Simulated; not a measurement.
Records of electronic-structure calculations.

```
! title: BaCeSe3 (model cell, started as cubic perovskite with Ce in the octahedra): from the cell to its phonons
! method: DFT PBEsol, scalar-relativistic, plane waves, PAW; PAW set soft_1
! program: unnamed code
! settings of one run: cutoff 420 eV, 8×8×8 k-mesh, 2×2×2 q-mesh, fixed occupations, PAW set soft 1
! cost: 6 runs, 15 min in all on 4 threads of Arm Neoverse V2, shared host (the runs of this entry)
! notes: The structure was built from a prototype and need not be the compound’s stable phase. The program’s warnings: metallic iterate and vibrations at or below zero. The phonon runs are without spin polarisation, although Ce often carries a moment. The 4f shell is treated without a U, so valence and screening may be off. Spin-orbit coupling is left out, which can matter for the heavy elements here. The PAW files were made for PBE and serve the other functionals too. The starting cell was built on a prototype and not taken from a measurement, so the phase need not exist. With the macroscopic field of the longitudinal modes the top of the zone-centre spectrum lies at 271 cm⁻¹, against 224 cm⁻¹ without it. [rest of the remark cut]
! space group after relaxation (within 0.01 Å): Pm-3m
! volume per atom: 32.6 Å³
! gap on the k-mesh: 0.693 eV
! highest optical mode at the zone centre (no LO-TO term): 224 cm⁻¹
! top of the zone-centre spectrum with the field: 271 cm⁻¹
! lowest optical zone-centre mode: -51.0 cm⁻¹
! mean high-frequency dielectric constant: 10.9
! largest Born charge (third of the trace): 6.91 e
! lowest mode on the q mesh (acoustic modes at Γ apart): -70.3 cm⁻¹
! highest frequency on the path or at a solved wavevector: 271 cm⁻¹
! imaginary modes on the 2×2×2 q mesh: yes
CELL_PARAMETERS angstrom
5.46311 0.00000 0.00000
0.00000 5.46311 0.00000
0.00000 0.00000 5.46311
ATOMIC_POSITIONS crystal
Ba 0.00000 0.00000 0.00000
Ce 0.50000 0.50000 0.50000
Se 0.50000 0.50000 0.00000
Se 0.50000 0.00000 0.50000
Se 0.00000 0.50000 0.50000
```

[Logs are printed without paths, hosts, clocks, repeated set-up lines and the standing remarks that a program may print on its own settings, such as how far it seeks lower states.]

[Hosts, paths, dates, database ids (printed as entryN), source tags and the programs' standing remarks are cut or masked in the printed files.]
